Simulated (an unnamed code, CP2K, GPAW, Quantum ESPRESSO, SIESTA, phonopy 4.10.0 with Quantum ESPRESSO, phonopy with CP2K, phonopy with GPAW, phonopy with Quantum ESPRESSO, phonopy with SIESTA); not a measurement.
# BiAs (Pm-3m): zone-centre modes from displaced atoms

Is this structure of BiAs (Pm-3m) stable at the zone centre, and do the programs agree?

Main program and level: Quantum ESPRESSO 7.5; DFT LDA, scalar-relativistic, plane waves, JTH PAW pseudopotentials (first level).

The structure was built from a prototype and need not be the compound's stable phase.

### Step 1. Set-up

It takes space group Pm-3m (No. 221, cubic). The conventional cell has a = 3.699 Å, b = 3.699 Å, c = 3.699 Å, α = 90.00°, β = 90.00°, γ = 90.00°. Nearest to Bi lie 8 As at 3.20 Å. Nearest to As lie 8 Bi at 3.20 Å. Farther neighbours are not listed.

### Step 2. A probe with smearing

A cheap run with smearing and empty bands tells whether the crystal has a gap, which sets the smearing width and the k meshes later on.

This step: DFT LDA, scalar-relativistic, plane waves, PAW; PAW set soft_1 (unnamed code).

The input, input.yaml:

```yaml
crystal:
  lattice:
    - [3.69874, 0.0, 0.0]
    - [0.0, 3.69874, 0.0]
    - [0.0, 0.0, 3.69874]
  atoms:
    - { symbol: Bi, position: [0.0, 0.0, 0.0] }
    - { symbol: As, position: [0.5, 0.5, 0.5] }
kpoints:
  mp_grid: { grid: [6, 6, 6] }
hamiltonian:
  xc: lda
  pseudopotentials: { kind: paw, paw: { folder: soft_1 }, xc_functional: pbe }
scf:
  occupations: { method: gaussian, width: 0.1 }
output:
  forces: true
  stress: true
  eigenvalues: true
```

The run is started by

```
$ dft run input.yaml --threads 4 --pin off --max-ram 9216MiB --backend cpu --events-out ev --progress --plain --runs-dir out
```

Numbers of over 12 decimals in the logs are rounded to 6 here.

Output:

```text
Engine: dft, x86_64-unknown-linux-gnu
Pseudopotentials: kind: paw
Pseudopotential: Bi, paw, valence charge 15, recommended cutoff 420 eV (normal), soft_1/Bi.paw
Pseudopotential: As, paw, valence charge 15, recommended cutoff 420 eV (normal), soft_1/As.paw
Functional definition: SPW92
  exchange = slater_x
  correlation = pw_c
Crystal: 2 atoms, lattice volume = 50.601 Å³
Basis set: ecut = 420 eV, 1021 PW (Γ)
Bands: 19, of which v1, the nominal top of the filled ones, is band 15 counted from 1 (14 counted from 0)
Symmetry: 48 space group operations
Space group: Pm-3m (ITA 221), of the structure as read, at distance tolerance 3.7e-5 Å
k-points: 20 of 216
Non-local potential: Bi, projectors of the file, l = 0: 2, l = 1: 2, l = 2: 2, l = 3: 1
Non-local potential: As, projectors of the file, l = 0: 2, l = 1: 2, l = 2: 3, l = 3: 1
[...]
E_ewald      = -3187.795326
  E_core_change = 2.070408  (= ΣΔE_core)
  E_smearing   = -0.009002  (= −TS)
  E_closure    = 0.000000  (closes the sum)
  Σ components = -16861.001092   (vs F -16861.001092, Δ=0.00e0)
--- Forces (eV/Å), atoms counted from 1 ---
  atom   1  Bi    -0.00000000     0.00000000     0.00000000
  atom   2  As    -0.00000000     0.00000000     0.00000000
  max |Σ_I F_I| component: 1.10e-30 eV/Å
--- Stress (GPa, compression-positive) ---
       -4.778336       0.000000       0.000000
        0.000000      -4.778336       0.000000
        0.000000       0.000000      -4.778336
  P = ⅓ Tr σ = -4.7783 GPa (-47.783 kbar)
--- Band table (eV; the first three rows and the last of 20) ---
  k-point 0: bands = [... 11 lower, 3.4791, 9.3309, 9.3309, 9.3309, 15.1739, 15.1739, 16.6043, 16.6043]
  k-point 1: bands = [... 11 lower, 2.8985, 9.0828, 9.6454, 9.6454, 14.8931, 15.4179, 15.8079, 15.8079]
  k-point 2: bands = [... 11 lower, 1.4410, 9.3571, 10.5449, 10.5449, 12.5191, 14.0669, 14.0669, 16.1325]
  k-point 19: bands = [... 11 lower, 1.7140, 8.7063, 8.7063, 8.7063, 8.7377, 8.7377, 8.7377, 25.9581]
[key lines of the parts left out:]
SCF converged after 7 iterations
Free energy (F): -16861.001092 eV
Fermi energy:    11.227519 eV
```

Run time: 0.84 s. Hardware: 4 threads of Intel Xeon at 2.70GHz, shared host; peak memory 0.33 GiB.

Numbers from this step:

- pressure: -4.778 GPa
- volume per atom: 25.30 Å³
- gap on the k-mesh: 0 eV

No gap opens on this mesh, so smearing is kept; the start stands at -4.8 GPa.

### Step 3. Relaxing the cell, Quantum ESPRESSO LDA

A level has its own equilibrium cell, which is sought here; levels that aren't relaxed below take the first one's cell. Plane waves with JTH PAW potentials: the basis doesn't move with the atoms and converges with the cutoff.

This step: DFT LDA, scalar-relativistic, plane waves, JTH PAW pseudopotentials (Quantum ESPRESSO 7.5).

The input, relax.py:

```python
import os
import numpy as np
from ase.io import read, write
from ase.calculators.espresso import Espresso, EspressoProfile
from ase.constraints import FixSymmetry
from ase.optimize import BFGS
from ase.filters import FrechetCellFilter

def calculator(label):
    return Espresso(profile=EspressoProfile(command='mpirun -n 4 pw.x -nk 4', pseudo_dir=os.path.abspath('pseudo')), directory=label,
                    pseudopotentials={'Bi': 'Bi.upf', 'As': 'As.upf'}, kpts=(12, 12, 12),
                    input_data=dict(ecutwfc=54.0, ecutrho=270.0, occupations='smearing', smearing='fd', degauss=0.00735, conv_thr=1e-10,
                                    mixing_beta=0.7, electron_maxstep=200, tprnfor=True, tstress=True, disk_io='none'))

atoms = read('POSCAR')
atoms.set_constraint(FixSymmetry(atoms, symprec=1e-3))
atoms.calc = calculator('relax')
opt = BFGS(FrechetCellFilter(atoms), trajectory='relax.traj')
if not opt.run(fmax=0.002, steps=80):
    raise RuntimeError('relaxation not converged')
print('cell', atoms.cell.cellpar().round(4), 'volume per atom', round(atoms.get_volume() / len(atoms), 4))
```

The input, POSCAR:

```
Bi As
 1.0000000000000000
     3.6987399999999999    0.0000000000000000    0.0000000000000000
     0.0000000000000000    3.6987399999999999    0.0000000000000000
     0.0000000000000000    0.0000000000000000    3.6987399999999999
 Bi  As 
   1   1
Direct
  0.0000000000000000  0.0000000000000000  0.0000000000000000
  0.5000000000000000  0.5000000000000000  0.5000000000000000
```

The run is started by

```
$ python relax.py
```

Output:

```text
[clock times left out]
Step          Energy          fmax
BFGS:    0   -16793.955513        0.854584
BFGS:    1   -16793.981725        0.675495
BFGS:    2   -16794.017456        0.080377
BFGS:    3   -16794.018698        0.006369
BFGS:    4   -16794.018657        0.000064
cell [ 3.6007  3.6007  3.6007 90.     90.     90.    ] volume per atom 23.3419
```

Step by step:

| step | energy less that of the first step (eV) | volume (Å³) |
| --- | --- | --- |
| 1 | 0.0000 | 50.60 |
| 2 | -0.0262 | 49.68 |
| 3 | -0.0619 | 46.37 |
| 4 | -0.0632 | 46.71 |
| 5 | -0.0631 | 46.68 |

```csv
"conventional cell, symmetrised",before,after,change
a (Å),3.699,3.601,-2.7 %
b (Å),3.699,3.601,-2.7 %
c (Å),3.699,3.601,-2.7 %
volume (Å³/atom),25.30,23.34,-7.7 %
```

The relaxed structure:

```
CELL_PARAMETERS angstrom
3.60072 0.00000 0.00000
0.00000 3.60072 0.00000
0.00000 0.00000 3.60072
ATOMIC_POSITIONS crystal
Bi 0.00000 0.00000 0.00000
As 0.50000 0.50000 0.50000
```

Worked out from the results:

```yaml
volume_per_atom: 23.34 Å³
```

The cutoff is raised for this step, since the stress converges more slowly than the forces and a low one would shrink the cell.

### Step 4. Forces on displaced atoms, Quantum ESPRESSO LDA (own cell)

At the zone centre all cells move alike, so single atoms of the unit cell are moved, by 0.02 Å along the few directions that symmetry leaves unlike.

The input, forces.py:

```python
import os
import numpy as np
from ase.io import read, write
from ase.calculators.espresso import Espresso, EspressoProfile
from glob import glob

def calculator(label):
    return Espresso(profile=EspressoProfile(command='mpirun -n 4 pw.x -nk 4', pseudo_dir=os.path.abspath('pseudo')), directory=label,
                    pseudopotentials={'Bi': 'Bi.upf', 'As': 'As.upf'}, kpts=(12, 12, 12),
                    input_data=dict(ecutwfc=40.0, ecutrho=200.0, occupations='smearing', smearing='fd', degauss=0.00735, conv_thr=1e-10,
                                    mixing_beta=0.7, electron_maxstep=200, tprnfor=True, tstress=False, disk_io='none'))

forces = []
for name in sorted(glob('POSCAR-*')):
    atoms = read(name, format='vasp')
    atoms.calc = calculator(name.replace('POSCAR', 'disp'))
    forces.append(atoms.get_forces())
    print(name, 'energy', round(atoms.get_potential_energy(), 6), 'eV  largest force', round(float(abs(forces[-1]).max()), 5), 'eV/A', flush=True)
np.save('forces.npy', np.array(forces))
```

The input, POSCAR:

```
Bi As
 1.0000000000000000
     3.6007158000000010    0.0000000000000000    0.0000000000000000
     0.0000000000000000    3.6007158000000010    0.0000000000000000
     0.0000000000000000    0.0000000000000000    3.6007158000000010
 Bi  As 
   1   1
Direct
  0.0000000000000000  0.0000000000000000  0.0000000000000000
  0.5000000000000000  0.5000000000000000  0.5000000000000000
```

The input, displace.py:

```python
import phonopy
from phonopy.interface.calculator import read_crystal_structure, write_supercells_with_displacements

cell, info = read_crystal_structure('POSCAR', interface_mode='vasp')
ph = phonopy.Phonopy(cell, supercell_matrix=[1, 1, 1], primitive_matrix='P')
ph.generate_displacements(distance=0.02)
write_supercells_with_displacements('vasp', ph.supercell, ph.supercells_with_displacements)
ph.save('phonopy_disp.yaml')
print(len(ph.supercells_with_displacements), 'displaced supercells of', len(ph.supercell), 'atoms')
```

The run is started by

```
$ python displace.py
$ python forces.py
```

Output:

```text
POSCAR-001 energy -16793.992877 eV  largest force 0.00508 eV/A
POSCAR-002 energy -16793.992877 eV  largest force 0.00487 eV/A
```

The largest force component is 0.0051 eV/Å; forces this small want a tight SCF. The forces are taken at 40 Ry, well under the cutoff of the relaxation, so they carry a larger basis error.

### Step 5. Force constants by phonopy, Quantum ESPRESSO LDA (own cell)

Forces over shifts give the constants, symmetry fills in the rest, and the drift of the forces is removed so that the acoustic modes vanish at Γ.

The input, phonons.py:

```python
import numpy as np
import phonopy

ph = phonopy.load('phonopy_disp.yaml', produce_fc=False, is_nac=False)
f = np.load('forces.npy')
ph.forces = f - f.mean(axis=1, keepdims=True)
ph.produce_force_constants()
ph.symmetrize_force_constants()
ph.run_qpoints([[0, 0, 0]])
print('THz', np.round(ph.qpoints.frequencies[0], 3))
ph.set_irreps([0, 0, 0], degeneracy_tolerance=0.05)
ph.show_irreps()
```

The run is started by

```
$ python phonons.py
```

Output:

```text
THz [-0.   -0.    0.    1.05  1.05  1.05]

-------------------------------
  Irreducible representations
-------------------------------
q-point: [0. 0. 0.]
Point group: m-3m
Point group at q-point: m-3m

Original rotation matrices:

     1         2         3         4         5         6
 --------  --------  --------  --------  --------  --------
  1  0  0  -1  0  0   0 -1  0   0  1  0  -1  0  0   1  0  0
  0  1  0   0 -1  0   1  0  0  -1  0  0   0 -1  0   0  1  0
  0  0  1   0  0 -1   0  0  1   0  0 -1   0  0  1   0  0 -1

     7         8         9        10        11        12
 --------  --------  --------  --------  --------  --------
  0  1  0   0 -1  0   1  0  0  -1  0  0   0 -1  0   0  1  0
 -1  0  0   1  0  0   0 -1  0   0  1  0  -1  0  0   1  0  0
  0  0  1   0  0 -1   0  0 -1   0  0  1   0  0 -1   0  0  1

    13        14        15        16        17        18
 --------  --------  --------  --------  --------  --------
 -1  0  0   1  0  0   0  1  0   0 -1  0   0  0  1   0  0 -1
  0  1  0   0 -1  0   1  0  0  -1  0  0   1  0  0  -1  0  0
  0  0 -1   0  0  1   0  0 -1   0  0  1   0  1  0   0 -1  0

    19        20        21        22        23        24
 --------  --------  --------  --------  --------  --------
  0  0  1   0  0 -1   0  0  1   0  0 -1   0  0  1   0  0 -1
  0 -1  0   0  1  0  -1  0  0   1  0  0   0  1  0   0 -1  0
  1  0  0  -1  0  0   0 -1  0   0  1  0  -1  0  0   1  0  0

    25        26        27        28        29        30
 --------  --------  --------  --------  --------  --------
  0  0 -1   0  0  1   0  0 -1   0  0  1   0  0 -1   0  0  1
  1  0  0  -1  0  0   0 -1  0   0  1  0  -1  0  0   1  0  0
  0 -1  0   0  1  0  -1  0  0   1  0  0   0  1  0   0 -1  0

    31        32        33        34        35        36
 --------  --------  --------  --------  --------  --------
  0  0 -1   0  0  1   0  1  0   0 -1  0   1  0  0  -1  0  0
[...]
37        38        39        40        41        42
 --------  --------  --------  --------  --------  --------
[...]
43        44        45        46        47        48
 --------  --------  --------  --------  --------  --------
[...]
Transformation matrix:

 1.000  0.000  0.000
 0.000  1.000  0.000
 0.000  0.000  1.000

Rotation matrices after transformation matrix:

     E         i        C4        S4       C4^2       sgh
 --------  --------  --------  --------  --------  --------
[...]
C4        S4       C4^2       sgh       C2        sgd
 --------  --------  --------  --------  --------  --------
[...]
C4^2       sgh       C2        sgd       C3        S6
 --------  --------  --------  --------  --------  --------
[...]
C2        sgd       C3        S6        C4        S4
 --------  --------  --------  --------  --------  --------
[...]
C3        S6        C2        sgd       C3        S6
 --------  --------  --------  --------  --------  --------
[...]
C4        S4        C3        S6        C4        S4
 --------  --------  --------  --------  --------  --------
[...]
0  1  0   0 -1  0   0  0  1   0  0 -1   0  0  1   0  0 -1
  1  0  0  -1  0  0   1  0  0  -1  0  0   0 -1  0   0  1  0

    C3        S6        C2        sgd       C3        S6
 --------  --------  --------  --------  --------  --------
  0 -1  0   0  1  0  -1  0  0   1  0  0   0 -1  0   0  1  0
  0  0  1   0  0 -1   0  0  1   0  0 -1   0  0 -1   0  0  1
 -1  0  0   1  0  0   0  1  0   0 -1  0   1  0  0  -1  0  0

    C2        sgd       C3        S6        C4        S4
 --------  --------  --------  --------  --------  --------
 -1  0  0   1  0  0   0  1  0   0 -1  0   1  0  0  -1  0  0
  0  0 -1   0  0  1   0  0 -1   0  0  1   0  0 -1   0  0  1
  0 -1  0   0  1  0  -1  0  0   1  0  0   0  1  0   0 -1  0

Character table:

  1 (  -0.000): T1u
    ( 3,   0.0) ( 3, 180.0) ( 1,   0.0) ( 1, 180.0) ( 1, 180.0) ( 1,   0.0)
    ( 1,   0.0) ( 1, 180.0) ( 1, 180.0) ( 1,   0.0) ( 1, 180.0) ( 1,   0.0)
    ( 1, 180.0) ( 1,   0.0) ( 1, 180.0) ( 1,   0.0) ( 0,   0.0) ( 0,   0.0)
    ( 1, 180.0) ( 1,   0.0) ( 0,   0.0) ( 0,   0.0) ( 1,   0.0) ( 1, 180.0)
    ( 0,   0.0) ( 0,   0.0) ( 1, 180.0) ( 1,   0.0) ( 0,   0.0) ( 0,   0.0)
    ( 1,   0.0) ( 1, 180.0) ( 0,   0.0) ( 0,   0.0) ( 1,   0.0) ( 1, 180.0)
    ( 0,   0.0) ( 0,   0.0) ( 1, 180.0) ( 1,   0.0) ( 0,   0.0) ( 0,   0.0)
    ( 1, 180.0) ( 1,   0.0) ( 0,   0.0) ( 0,   0.0) ( 1,   0.0) ( 1, 180.0)

  4 (   1.050): T1u
    ( 3,   0.0) ( 3, 180.0) ( 1,   0.0) ( 1, 180.0) ( 1, 180.0) ( 1,   0.0)
    ( 1,   0.0) ( 1, 180.0) ( 1, 180.0) ( 1,   0.0) ( 1, 180.0) ( 1,   0.0)
    ( 1, 180.0) ( 1,   0.0) ( 1, 180.0) ( 1,   0.0) ( 0,   0.0) ( 0,   0.0)
    ( 1, 180.0) ( 1,   0.0) ( 0,   0.0) ( 0,   0.0) ( 1,   0.0) ( 1, 180.0)
    ( 0,   0.0) ( 0,   0.0) ( 1, 180.0) ( 1,   0.0) ( 0,   0.0) ( 0,   0.0)
    ( 1,   0.0) ( 1, 180.0) ( 0,   0.0) ( 0,   0.0) ( 1,   0.0) ( 1, 180.0)
    ( 0,   0.0) ( 0,   0.0) ( 1, 180.0) ( 1,   0.0) ( 0,   0.0) ( 0,   0.0)
    ( 1, 180.0) ( 1,   0.0) ( 0,   0.0) ( 0,   0.0) ( 1,   0.0) ( 1, 180.0)
```

Numbers from this step:

| Property | Result |
| --- | --- |
| highest optical zone-centre mode (no LO-TO term) | 35.04 cm⁻¹ |
| lowest optical zone-centre mode | 35.04 cm⁻¹ |

No LO-TO term; unit eigenvectors of the mass-weighted matrix. Modes at Γ, with each element's share of the kinetic energy:

| mode | frequency (cm⁻¹) | symmetry | Bi % | As % |
| --- | --- | --- | --- | --- |
| 1 | 0.0 | T1u | 74 | 26 |
| 2 | 0.0 | T1u | 74 | 26 |
| 3 | 0.0 | T1u | 74 | 26 |
| 4 | 35.0 | T1u | 26 | 74 |
| 5 | 35.0 | T1u | 26 | 74 |
| 6 | 35.0 | T1u | 26 | 74 |

Displacements in mode 5 (35.0 cm⁻¹), the largest set to 1:
```
Bi1  0.00  0.00 -0.36
As2  0.00  0.00  1.00
```

The lowest optical mode at Γ lies at 35 cm⁻¹.

### Step 6. Relaxing the cell, GPAW LDA

A level has its own equilibrium cell, which is sought here; levels that aren't relaxed below take the first one's cell. Plane waves don't move with the atoms and converge with the cutoff; the PAW setups add fixed atomic parts.

This step: DFT LDA, scalar-relativistic, plane waves, GPAW PAW setups (GPAW 26.7.0).

The input, relax.py:

```python
import os
import numpy as np
from ase.io import read, write
from gpaw import GPAW, PW, FermiDirac
from ase.constraints import FixSymmetry
from ase.optimize import BFGS
from ase.filters import FrechetCellFilter

def calculator(label):
    return GPAW(mode=PW(650), xc='LDA', kpts={'size': (12, 12, 12), 'gamma': True}, occupations=FermiDirac(0.1),
                convergence={'forces': 1e-4, 'density': 1e-7}, maxiter=200, txt=label + '.txt')

atoms = read('POSCAR')
atoms.set_constraint(FixSymmetry(atoms, symprec=1e-3))
atoms.calc = calculator('relax')
opt = BFGS(FrechetCellFilter(atoms), trajectory='relax.traj')
if not opt.run(fmax=0.002, steps=80):
    raise RuntimeError('relaxation not converged')
print('cell', atoms.cell.cellpar().round(4), 'volume per atom', round(atoms.get_volume() / len(atoms), 4))
```

POSCAR is that of step 4.

The run is started by

```
$ mpirun -n 4 gpaw python relax.py
```

Output:

```text
[clock times left out]
Step          Energy          fmax
BFGS:    0      -10.383344        0.026628
BFGS:    1      -10.383378        0.019959
BFGS:    2      -10.383424        0.000056
cell [ 3.6035  3.6035  3.6035 90.     90.     90.    ] volume per atom 23.3952
cell [ 3.6035  3.6035  3.6035 90.     90.     90.    ] volume per atom 23.3952
cell [ 3.6035  3.6035  3.6035 90.     90.     90.    ] volume per atom 23.3952
cell [ 3.6035  3.6035  3.6035 90.     90.     90.    ] volume per atom 23.3952
```

Little changed from the start: no atom moved by 0.005 Å and no cell edge by 0.1 %.

Numbers from this step:

| Item | Value |
| --- | --- |
| volume per atom | 23.40 Å³ |

Its volume is 0.2 % above that of the first level. The cutoff is raised for this step, since the stress converges more slowly than the forces and a low one would shrink the cell.

### Step 7. Forces on displaced atoms, GPAW LDA (own cell)

The input, forces.py:

```python
import os
import numpy as np
from ase.io import read, write
from gpaw import GPAW, PW, FermiDirac
from glob import glob
from ase.parallel import parprint, world

def calculator(label):
    return GPAW(mode=PW(500), xc='LDA', kpts={'size': (12, 12, 12), 'gamma': True}, occupations=FermiDirac(0.1),
                convergence={'forces': 1e-4, 'density': 1e-7}, maxiter=200, txt=label + '.txt')

forces = []
for name in sorted(glob('POSCAR-*')):
    atoms = read(name, format='vasp')
    atoms.calc = calculator(name.replace('POSCAR', 'disp'))
    forces.append(atoms.get_forces())
    parprint(name, 'energy', round(atoms.get_potential_energy(), 6), 'eV  largest force', round(float(abs(forces[-1]).max()), 5), 'eV/A', flush=True)
if world.rank == 0:
    np.save('forces.npy', np.array(forces))
```

The input, POSCAR:

```
Bi As
 1.0000000000000000
     3.6034512999999992    0.0000000000000000    0.0000000000000000
     0.0000000000000000    3.6034512999999992    0.0000000000000000
     0.0000000000000000    0.0000000000000000    3.6034512999999992
 Bi  As 
   1   1
Direct
  0.0000000000000000  0.0000000000000000  0.0000000000000000
  0.5000000000000000  0.5000000000000000  0.5000000000000000
```

displace.py is that of step 4.

The run is started by

```
$ python displace.py
$ mpirun -n 4 gpaw python forces.py
```

Output:

```text
POSCAR-001 energy -10.360305 eV  largest force 0.00357 eV/A
POSCAR-002 energy -10.360305 eV  largest force 0.00357 eV/A
```

Worked out from the results:

| Item | Value |
| --- | --- |
| net force left over, by displaced cell | 0, 0 eV/Å |

The largest force component is 0.0036 eV/Å; forces this small want a tight SCF.

[end of part 1 of 3]

[Host names and launcher messages were left out of these logs when they were recorded.]

[Logs are printed without paths, hosts, clocks, repeated set-up lines and the standing remarks that a program may print on its own settings, such as how far it seeks lower states.]

[Hosts, paths, dates, database ids (printed as entryN), source tags and the programs' standing remarks are cut or masked in the printed files.]
